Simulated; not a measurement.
# Simulated STM of WSi2N4, 2 layers, AB

Wanted: filled- and empty-state images of WSi2N4, 2 layers, AB.

Main program and level: unnamed code; plane-wave DFT, PBE-D4, built-in PAW, in the first sound run; inputs show where later runs differ.

## Step 1: Set-up

The cell holds 14 atoms: 8 N, 4 Si and 2 W. Its edges and angles: a = 2.920 Å, b = 2.920 Å, c = 65.802 Å, α = 90.0°, β = 90.0°, γ = 120.0°. Vacuum lies along c.

As a file:

```xyz
14
Lattice="2.9200 0.0000 0.0000 -1.4600 2.5288 0.0000 0.0000 0.0000 65.8020" Properties=species:S:1:pos:R:3
N     0.0000    0.0000   24.2000
Si    0.0000    1.6859   24.6694
N     0.0000    1.6859   26.4194
W     0.0000    0.0000   27.7505
N     0.0000    1.6859   29.0816
Si    0.0000    1.6859   30.8316
N     0.0000    0.0000   31.3010
N     0.0000    1.6859   34.5010
Si    1.4600    0.8429   34.9705
N     1.4600    0.8429   36.7205
W     0.0000    1.6859   38.0515
N     1.4600    0.8429   39.3826
Si    1.4600    0.8429   41.1326
N     0.0000    1.6859   41.6020
```

## Step 2: Relaxing the slab

The starting cell is a guess, so the in-plane lattice and the atoms are relaxed first, with the slab cut off from its images along the normal.

input.yaml reads:

```yaml
crystal:
  lattice:
    - [2.92, 0.0, 0.0]
    - [-1.46, 2.5287941791, 0.0]
    - [0.0, 0.0, 65.8020441666]
  atoms:
    - { symbol: "N", position: [0.0, 0.0, 0.3677697297] }
    - { symbol: Si, position: [0.3333333333, 0.6666666667, 0.3749037373] }
    - { symbol: "N", position: [0.3333333333, 0.6666666667, 0.4014986558] }
    - { symbol: W, position: [0.0, 0.0, 0.4217271879] }
    - { symbol: "N", position: [0.3333333333, 0.6666666667, 0.4419557199] }
    - { symbol: Si, position: [0.3333333333, 0.6666666667, 0.4685506384] }
    - { symbol: "N", position: [0.0, 0.0, 0.475684646] }
    - { symbol: "N", position: [0.3333333333, 0.6666666667, 0.524315354] }
    - { symbol: Si, position: [0.6666666667, 0.3333333333, 0.5314493616] }
    - { symbol: "N", position: [0.6666666667, 0.3333333333, 0.5580442801] }
    - { symbol: W, position: [0.3333333333, 0.6666666667, 0.5782728121] }
    - { symbol: "N", position: [0.6666666667, 0.3333333333, 0.5985013442] }
    - { symbol: Si, position: [0.6666666667, 0.3333333333, 0.6250962627] }
    - { symbol: "N", position: [0.3333333333, 0.6666666667, 0.6322302703] }
  periodic: [true, true, false]
kpoints:
  mp_grid: { grid: [11, 11, 1] }
hamiltonian:
  xc: pbe
  dispersion: d4
scf:
  occupations: { method: fermi_dirac, width: 0.05 }
  convergence: { dr2_threshold: 1.0e-09 }
relax:
  f_tol: 0.015
  max_steps: 90
  cell: {}
output:
  write_potential: true
  write_density: true
  volumetric_format: npy
```

Started as:

```bash
dft run input.yaml --threads 2 --pin off --max-ram 3072MiB --backend cpu --events-out ev --progress --plain --runs-dir out
```

Numbers of over 12 decimals in the logs are rounded to 6 here.

The program printed:

```text
Warning: relax.cell: scf.convergence.dr2_threshold = 1e-9 eV is looser than the 1.86449881427e-10 eV advised for a relaxation that steers and ends on the stress (1e-10 eV for each atom of the cell: 14, times the square of relax.cell.stress_2d_tol = 0.05 N/m over 27.4 Å (the atoms' height at the walk's start and 5 Å past either face), 1.825e-2 GPa, over a crystal's default 0.05). What an SCF threshold leaves in a stress goes as its square root, and in the free energy as the threshold itself, and one threshold admits the most on a small cell: [figures from the program's tests cut] Set scf.convergence.dr2_threshold to 1.86449881427e-10 eV or tighter. [rest of the remark cut]
Engine: dft, x86_64-unknown-linux-gnu
Pseudopotentials: kind: paw
Pseudopotential: N, paw, valence charge 5, recommended cutoff 420 eV (normal), N.paw
Pseudopotential: Si, paw, valence charge 4, recommended cutoff 420 eV (normal), Si.paw
Pseudopotential: W, paw, valence charge 14, recommended cutoff 420 eV (normal), W.paw
Functional definition: PBE
  parameter kappa = 0.804
  parameter beta = 0.066725
  exchange = pbe_x(kappa = kappa, mu = beta*pi^2/3)
  correlation = pbe_c(beta = beta)
Crystal: 14 atoms, lattice volume = 485.887 Å³
Basis set: ecut = 420 eV, 9399 PW (Γ), exchange–correlation on 40×40×900 points (8 copies of the dense FFT grid, shifted against one another)
Bands: 56, of which v1, the nominal top of the filled ones, is band 42 counted from 1 (41 counted from 0)
Symmetry: 6 space group operations
Space group: P3m1 (ITA 156), of the structure as read, at distance tolerance 7.9e-5 Å
k-points: 16 of 121 (time reversal used)
Non-local potential: N, projectors of the file, l = 0: 2, l = 1: 2, l = 2: 1
Non-local potential: Si, projectors of the file, l = 0: 2, l = 1: 2, l = 2: 2
Non-local potential: W, projectors of the file, l = 0: 3, l = 1: 2, l = 2: 2, l = 3: 1
PAW form: soft (Blöchl's): semilocal exchange-correlation on the pseudo side does not see the compensation charge
PAW one-centre angular grid: N, 110 points (default); XC on 64 Gauss nodes
PAW one-centre angular grid: Si, 110 points (default); XC on 64 Gauss nodes
PAW one-centre angular grid: W, 590 points (default); XC on 64 Gauss nodes
Initial density: superposition of atomic densities (neutral atoms: chi_scale 0, normalization atom), corrected by the library's trained network
Initial wavefunctions: pseudopotential atomic-orbital guess
Functional: x = pbe(κ = 0.804, μ = 0.219515), c = pbe(β = 0.066725)
SCF iter   1: F=—  HF=-26401.477158 eV  |F-HF|=—  |Δ(HF+E_count)|=         —  Δρ=3.19e-3  dr2=2.33e-2  ethr=1.77e-3  ⟨swp⟩=13.9  Hψ=7137  notcnv=0  defer=32
preconditioner: auto → Resta (q_TF=auto, 2.036 Å⁻¹)  ε∞=2.4  [insulator: Δε(μ)=2.552 eV  Ē_g=11.942 eV  σ=0.050 eV  W_gap=1.00  n_scr=42 (ndim 8)  ℏωp=13.9 eV  f_vac=0.684  D(μ)=0.00/eV (n_scr^D=0)  ε∞_Penn≈2.4  vacuum switching on, ρ_ref=1.0e-2 e/Å³]
SCF iter   2: F=—  HF=-26401.485136 eV  |F-HF|=—  |Δ(HF+E_count)|=   7.98e-3  Δρ=1.71e-3  dr2=9.57e-3  ethr=2.77e-5  ⟨swp⟩=4.0  Hψ=2504  notcnv=0  defer=123
SCF iter   3: F=—  HF=-26401.488831 eV  |F-HF|=—  |Δ(HF+E_count)|=   3.70e-3  Δρ=1.05e-3  dr2=1.41e-2  ethr=1.14e-5  ⟨swp⟩=3.1  Hψ=1799  notcnv=0  defer=123
SCF iter   4: F=—  HF=-26401.488431 eV  |F-HF|=—  |Δ(HF+E_count)|=   4.01e-4  Δρ=2.22e-4  dr2=5.49e-4  ethr=1.14e-5  ⟨swp⟩=2.3  Hψ=1152  notcnv=0  defer=123
SCF iter   5: F=—  HF=-26401.488509 eV  |F-HF|=—  |Δ(HF+E_count)|=   7.79e-5  Δρ=1.05e-4  dr2=4.89e-5  ethr=6.54e-7  ⟨swp⟩=3.4  Hψ=1793  notcnv=0  defer=123
SCF iter   6: F=—  HF=-26401.488604 eV  |F-HF|=—  |Δ(HF+E_count)|=   9.49e-5  Δρ=5.89e-5  dr2=2.22e-5  ethr=5.82e-8  ⟨swp⟩=3.5  Hψ=1887  notcnv=0  defer=123
SCF iter   7: F=—  HF=-26401.488604 eV  |F-HF|=—  |Δ(HF+E_count)|=   8.33e-7  Δρ=2.00e-5  dr2=4.43e-6  ethr=2.64e-8  ⟨swp⟩=2.9  Hψ=1472  notcnv=0  defer=123
SCF iter   8: F=—  HF=-26401.488691 eV  |F-HF|=—  |Δ(HF+E_count)|=   8.70e-5  Δρ=1.03e-5  dr2=1.10e-6  ethr=5.28e-9  ⟨swp⟩=3.3  Hψ=1660  notcnv=0  defer=130
SCF iter   9: F=—  HF=-26401.488691 eV  |F-HF|=—  |Δ(HF+E_count)|=   3.87e-8  Δρ=5.33e-6  dr2=1.91e-7  ethr=1.31e-9  ⟨swp⟩=3.1  Hψ=1545  notcnv=0  defer=130
SCF iter  10: F=—  HF=-26401.488692 eV  |F-HF|=—  |Δ(HF+E_count)|=   1.11e-7  Δρ=2.11e-6  dr2=1.63e-8  ethr=2.27e-10  ⟨swp⟩=3.2  Hψ=1568  notcnv=0  defer=130
SCF iter  11: F=—  HF=-26401.488692 eV  |F-HF|=—  |Δ(HF+E_count)|=   3.97e-8  Δρ=7.05e-7  dr2=2.11e-9  ethr=1.94e-11  ⟨swp⟩=3.6  Hψ=2014  notcnv=0  defer=130
SCF iter  12: F=-26401.488692 eV  HF=-26401.488692 eV  |F-HF|=5.82e-10  |Δ(HF+E_count)|=   1.37e-9  Δρ=2.44e-7  dr2=2.57e-10  ethr=1.19e-12  ⟨swp⟩=13.5  Hψ=7993  notcnv=0
SCF 1 converged in 12 iterations: F = -26401.488692 eV  dr2 = 2.57e-10
  greatest PAW one-centre occupation: 1.000 electrons in one spin orbital (limit 2), on the W atom at site 10 (counted from 0), in its partial waves of l = 0
relax step   1: F+E_penalty+E_count = -26401.48869155 eV  Δ(F+E_penalty+E_count) = +0.000e0 eV  max|allowed force component| = 1.867e0 eV/Å  Δτ_max = 0.0000 Å  P = -18.449 N/m  Ω = 485.887 Å³  fix = [c, alpha, beta]  reactions: c -0.000 N/m  (12 SCF iters, accepted)
Crystal: 14 atoms, lattice volume = 478.377 Å³
Basis set: ecut = 420 eV, 9315 PW (Γ), exchange–correlation on 40×40×900 points (8 copies of the dense FFT grid, shifted against one another)
Initial density: handed on by an earlier stage of this run
Initial wavefunctions: those handed on with the density
iter 1 solved again at ethr=1.03e-3 eV; its pass at ethr=3.10e-3 eV (dr2=8.68e-1 eV) is discarded
SCF iter   1: F=—  HF=-26402.079183 eV  |F-HF|=—  |Δ(HF+E_count)|=         —  Δρ=1.52e-2  dr2=8.72e-1  ethr=1.03e-3  ⟨swp⟩=4.6  Hψ=6613  notcnv=0  defer=3
preconditioner: auto → Resta (q_TF=auto, 2.042 Å⁻¹)  ε∞=2.3  [insulator: Δε(μ)=2.049 eV  Ē_g=12.445 eV  σ=0.050 eV  W_gap=1.00  n_scr=42 (ndim 8)  ℏωp=14.0 eV  f_vac=0.693  D(μ)=0.00/eV (n_scr^D=0)  ε∞_Penn≈2.3  vacuum switching on, ρ_ref=1.1e-2 e/Å³]
SCF iter   2: F=—  HF=-26401.877029 eV  |F-HF|=—  |Δ(HF+E_count)|=   2.02e-1  Δρ=6.86e-3  dr2=1.36e-1  ethr=1.03e-3  ⟨swp⟩=5.0  Hψ=2288  notcnv=0  defer=20
SCF iter   3: F=—  HF=-26401.860989 eV  |F-HF|=—  |Δ(HF+E_count)|=   1.60e-2  Δρ=2.51e-3  dr2=1.74e-2  ethr=1.62e-4  ⟨swp⟩=4.0  Hψ=2212  notcnv=0  defer=113
SCF iter   4: F=—  HF=-26401.861418 eV  |F-HF|=—  |Δ(HF+E_count)|=   4.29e-4  Δρ=7.82e-4  dr2=2.99e-3  ethr=2.07e-5  ⟨swp⟩=3.1  Hψ=1796  notcnv=0  defer=120
[...]
relax step   6: F+E_penalty+E_count = -26401.94270208 eV  Δ(F+E_penalty+E_count) = -1.270e-4 eV  max|allowed force component| = 4.423e-3 eV/Å  Δτ_max = 0.0032 Å  P = +0.004 N/m  Ω = 475.764 Å³  energy of the carried Pulay correction = +9.421e-3 eV  fix = [c, alpha, beta]  reactions: c +0.000 N/m  (10 SCF iters, accepted)
[...]
relax step   7: F+E_penalty+E_count = -26401.93441738 eV  Δ(F+E_penalty+E_count) = +8.285e-3 eV  max|allowed force component| = 4.529e-3 eV/Å  Δτ_max = 0.0000 Å  P = -0.231 N/m  Ω = 475.764 Å³  fix = [c, alpha, beta]  reactions: c -0.000 N/m  stress off target by 2.31e-1 N/m on what of the cell is left free  SCF on the basis re-selected at this cell (its energy is not comparable with the rows above)  (6 SCF iters)
[...]
relax step   8: F+E_penalty+E_count = -26401.93463980 eV  Δ(F+E_penalty+E_count) = -2.224e-4 eV  max|allowed force component| = 6.845e-3 eV/Å  Δτ_max = 0.0100 Å  P = +0.004 N/m  Ω = 475.641 Å³  energy of the carried Pulay correction = +1.155e-4 eV  fix = [c, alpha, beta]  reactions: c +0.000 N/m  (9 SCF iters, accepted)
iter 1 solved again at ethr=4.20e-7 eV; its pass at ethr=3.10e-3 eV (dr2=3.53e-4 eV) is discarded
SCF iter   1: F=—  HF=-26401.934523 eV  |F-HF|=—  |Δ(HF+E_count)|=         —  Δρ=4.11e-6  dr2=4.95e-8  ethr=4.20e-7  ⟨swp⟩=7.3  Hψ=12365  notcnv=0
eigensolver tolerance schedule: the retry pair's looser diagonalisation over-reported the residual by 7136.21 of it (diagonalisation noise at 30.21 of the residual, at the tolerance the schedule requests for it); recorded, not acted on — ethr = c·dr2/N_el stays at c = 1.0e-1
preconditioner: auto → Resta (q_TF=auto, 2.044 Å⁻¹)  ε∞=2.3  [insulator: Δε(μ)=2.281 eV  Ē_g=12.355 eV  σ=0.050 eV  W_gap=1.00  n_scr=42 (ndim 8)  ℏωp=14.0 eV  f_vac=0.691  D(μ)=0.00/eV (n_scr^D=0)  ε∞_Penn≈2.3  vacuum switching on, ρ_ref=1.1e-2 e/Å³]
SCF iter   2: F=—  HF=-26401.934416 eV  |F-HF|=—  |Δ(HF+E_count)|=   1.06e-4  Δρ=2.43e-6  dr2=3.04e-8  ethr=5.89e-11  ⟨swp⟩=7.6  Hψ=4306  notcnv=0
SCF iter   3: F=—  HF=-26401.934416 eV  |F-HF|=—  |Δ(HF+E_count)|=   4.39e-9  Δρ=1.57e-6  dr2=7.31e-9  ethr=3.62e-11  ⟨swp⟩=2.6  Hψ=1234  notcnv=0
SCF iter   4: F=—  HF=-26401.934416 eV  |F-HF|=—  |Δ(HF+E_count)|=  4.00e-10  Δρ=8.78e-7  dr2=2.81e-9  ethr=8.70e-12  ⟨swp⟩=2.7  Hψ=1600  notcnv=0
SCF iter   5: F=—  HF=-26401.934416 eV  |F-HF|=—  |Δ(HF+E_count)|=    0.00e0  Δρ=3.14e-7  dr2=1.05e-9  ethr=3.35e-12  ⟨swp⟩=3.2  Hψ=1764  notcnv=0
SCF iter   6: F=-26401.934416 eV  HF=-26401.934416 eV  |F-HF|=7.28e-12  |Δ(HF+E_count)|=  1.67e-10  Δρ=1.34e-7  dr2=1.05e-10  ethr=1.19e-12  ⟨swp⟩=23.1  Hψ=8961  notcnv=0
SCF 9 converged in 6 iterations: F = -26401.934416 eV  dr2 = 1.05e-10
relax step   9: F+E_penalty+E_count = -26401.93441643 eV  Δ(F+E_penalty+E_count) = +2.234e-4 eV  max|allowed force component| = 6.836e-3 eV/Å  Δτ_max = 0.0000 Å  P = +0.001 N/m  Ω = 475.641 Å³  fix = [c, alpha, beta]  reactions: c +0.000 N/m  stress off target by 1.00e-3 N/m on what of the cell is left free  SCF on the basis re-selected at this cell (its energy is not comparable with the rows above)  (6 SCF iters)
basis re-selected at this cell: Δ(F+E_penalty+E_count) = +2.234e-4 eV, ΔP = -0.003 N/m vs the last step (what re-selecting the basis moved, of the pressure what is left beyond the Pulay correction that the steps carried, after the strain that the cell walked since its last selection, with what the two solves' SCF thresholds leave and, on support functions, any second-order correction that the steps lacked; it is no m [...]
WARN: The output density's exchange-correlation potential varies sharply where the density is thin. Do not read a vacuum level from v_tot or v_xc, or from such a field of the output density. On a cell that repeats whose density bears no net charge and no dipole along the vacuum's axis use v_es (v_loc + v_h of the components); under efield.dipole_correction with no amplitude use v_es + v_field, which holds any externa [...]
SCF converged after 6 iterations
Free energy (F): -26401.934416 eV
Harris-Foulkes:  -26401.934416 eV  (|F-HF|=7.28e-12)
Internal energy: -26401.934416 eV  (E = F + TS)
E sigma→0 (E₀):  -26401.934416 eV
Fermi energy:    -4.125731 eV
--- Per-component energies (eV) ---
  E_band       = -1724.589769
  E_kinetic    = 2154.490025
  E_local      = -899123.344174  (includes V_loc(G=0)·N_el)
  E_nonlocal   = 459.592916
  E_hartree    = 448246.280343
  E_xc         = -1247.671224
  E_vxc        = -1292.297466  (∫ρ·V_xc dr)
  E_paw        = -20196.719477  (= ΣΔE_a)
  E_vpaw       = -415.595142  (= ΣTr[D̂ρ^β])
  E_aug_tail   = 0.000702  (compensation charges beyond the density's cutoff)
  E_ewald      = 443309.913450
  E_disp       = -4.476978  (pairwise vdW)
  E_smearing   = -0.000000  (= −TS)
  E_closure    = -0.000000  (closes the sum)
  Σ components = -26401.934416   (vs F -26401.934416, Δ=0.00e0)
--- Forces (eV/Å), atoms counted from 1 ---
  atom   1  N     -0.00000000    -0.00000000    -0.00019462
  atom   2  Si    -0.00000000     0.00000000     0.00191470
  atom   3  N      0.00000000    -0.00000000    -0.00518823
  atom   4  W      0.00000000    -0.00000000    -0.00036644
  atom   5  N     -0.00000000    -0.00000000     0.00673860
  atom   6  Si    -0.00000000     0.00000000     0.00222434
  atom   7  N     -0.00000000     0.00000000    -0.00484912
  atom   8  N      0.00000000    -0.00000000     0.00380853
  atom   9  Si     0.00000000     0.00000000    -0.00102884
  atom  10  N     -0.00000000    -0.00000000    -0.00683589
  atom  11  W     -0.00000000    -0.00000000     0.00030206
  atom  12  N     -0.00000000    -0.00000000     0.00517379
  atom  13  Si    -0.00000000     0.00000000    -0.00186465
  atom  14  N      0.00000000    -0.00000000     0.00016558
  max |Σ_I F_I| component: 1.82e-7 eV/Å
--- 2D stress c σ (N/m, compression-positive) ---
        0.001005      -0.000000       0.000000
        0.000000       0.001005       0.000000
        0.000000       0.000000       0.000000
  P = ½ c Tr σ = 0.0010 N/m
--- Band table (eV; the first three rows and the last of 16) ---
  k-point 0: bands = [... 38 lower, -7.7520, -7.5477, -5.4018, -5.2299, -2.2830, -2.2830, -2.1359, -2.1359, ... 10 higher]
  k-point 1: bands = [... 38 lower, -7.7081, -7.4543, -5.5090, -5.3552, -2.5136, -2.3530, -2.2837, -2.1365, ... 10 higher]
  k-point 2: bands = [... 38 lower, -7.8169, -7.5539, -5.9927, -5.8454, -2.5777, -2.4056, -2.2402, -2.0929, ... 10 higher]
  k-point 15: bands = [... 38 lower, -7.0971, -6.9421, -5.8153, -5.6682, -2.7985, -2.6502, -1.9011, -1.7697, ... 10 higher]
  ° read free of the cell's end (the report's vacuum.weakly_bound_levels)
--- Relaxed structure (7 steps of the walk, 6 accepted, 2 SCFs on fresh bases) ---
  F+E_penalty+E_count = -26401.93441643 eV   max|allowed force component| = 6.836e-3 eV/Å   (the final SCF, on the basis selected at the relaxed cell)
  cell:  # Å, volume = 475.6405 Å³
    - [2.889046, 0, 0]
    - [-1.444523, 2.501987, 0]
    - [0, 0, 65.8020441666]
  atoms:
    - { symbol: N, position: [5.0173290326508977e-17, -7.55253754890839e-19, 0.370497] }
    - { symbol: Si, position: [0.333333, 0.666667, 0.378427] }
    - { symbol: N, position: [0.333333, 0.666667, 0.405029] }
    - { symbol: W, position: [4.9456133816709073e-17, -7.55253754890836e-19, 0.424206] }
    - { symbol: N, position: [0.333333, 0.666667, 0.443383] }
    - { symbol: Si, position: [0.333333, 0.666667, 0.469980] }
    - { symbol: N, position: [4.852967702684405e-17, -7.552537548908319e-19, 0.477843] }
    - { symbol: N, position: [0.333333, 0.666667, 0.522144] }
    - { symbol: Si, position: [0.666667, 0.333333, 0.530024] }
    - { symbol: N, position: [0.666667, 0.333333, 0.556621] }
    - { symbol: W, position: [0.333333, 0.666667, 0.575795] }
    - { symbol: N, position: [0.666667, 0.333333, 0.594972] }
    - { symbol: Si, position: [0.666667, 0.333333, 0.621575] }
    - { symbol: N, position: [0.333333, 0.666667, 0.629504] }
```

Run time: 97 s. Hardware: 2 threads of AMD EPYC 9R45, shared host; peak memory 0.93 GiB.

Relaxation path:

| step | energy less that of the first step (eV) | largest force component (eV/Å) | volume (Å³) |
| --- | --- | --- | --- |
| 1 | 0.0000 | 1.8674 | 485.89 |
| 2 | -0.3727 | 0.8285 | 478.38 |
| 3 | -0.4526 | 0.0757 | 475.01 |
| 4 | -0.4539 | 0.0439 | 475.73 |
| 5 | -0.4518 | 0.2265 | 475.82 |
| 6 | -0.4540 | 0.0044 | 475.76 |
| 7* | -0.4457 | 0.0045 | 475.76 |
| 8 | -0.4459 | 0.0068 | 475.64 |
| 9* | -0.4457 | 0.0068 | 475.64 |

Relaxation steps marked * repeat the geometry before them on a plane-wave basis chosen anew for their cell, so energy and pressure can jump there. Relaxation step 5 was tried and not accepted.

The run keeps the 6 symmetry operations that it works with, so distortions that break them were not tested.

| cell as run | before | after | change |
| --- | --- | --- | --- |
| a (Å) | 2.920 | 2.889 | -1.1 % |
| b (Å) | 2.920 | 2.889 | -1.1 % |

The atoms that moved most (Å, along periodic axes as changes of fractional coordinates times the final cell, across vacuum about the mean position):

| atom | dx | dy | dz | length |
| --- | --- | --- | --- | --- |
| N3 | 0.000 | 0.000 | 0.232 | 0.232 |
| N12 | 0.000 | 0.000 | -0.232 | 0.232 |
| Si2 | 0.000 | 0.000 | 0.232 | 0.232 |
| Si13 | 0.000 | 0.000 | -0.232 | 0.232 |
| N1 | 0.000 | 0.000 | 0.179 | 0.179 |
| N14 | 0.000 | 0.000 | -0.179 | 0.179 |
| W4 | 0.000 | 0.000 | 0.163 | 0.163 |
| W11 | 0.000 | 0.000 | -0.163 | 0.163 |

Final coordinates:

```xyz
14
Lattice="2.8890 0.0000 0.0000 -1.4445 2.5020 0.0000 0.0000 0.0000 65.8020" Properties=species:S:1:pos:R:3
N     0.0000    0.0000   24.3795
Si    0.0000    1.6680   24.9012
N     0.0000    1.6680   26.6518
W     0.0000    0.0000   27.9136
N     0.0000    1.6680   29.1755
Si    0.0000    1.6680   30.9257
N     0.0000    0.0000   31.4430
N     0.0000    1.6680   34.3581
Si    1.4445    0.8340   34.8767
N     1.4445    0.8340   36.6268
W     0.0000    1.6680   37.8885
N     1.4445    0.8340   39.1504
Si    1.4445    0.8340   40.9009
N     0.0000    1.6680   41.4227
```

This step gave:

```yaml
gap_on_the_k_mesh: 2.281 eV
```

The lattice constant a goes from 2.920 to 2.889 Å.

(Continued in part 2 of 3.)

[Logs are printed without paths, hosts, clocks, repeated set-up lines and the standing remarks that a program may print on its own settings, such as how far it seeks lower states.]

[Hosts, paths, dates, database ids (printed as entryN), source tags and the programs' standing remarks are cut or masked in the printed files.]
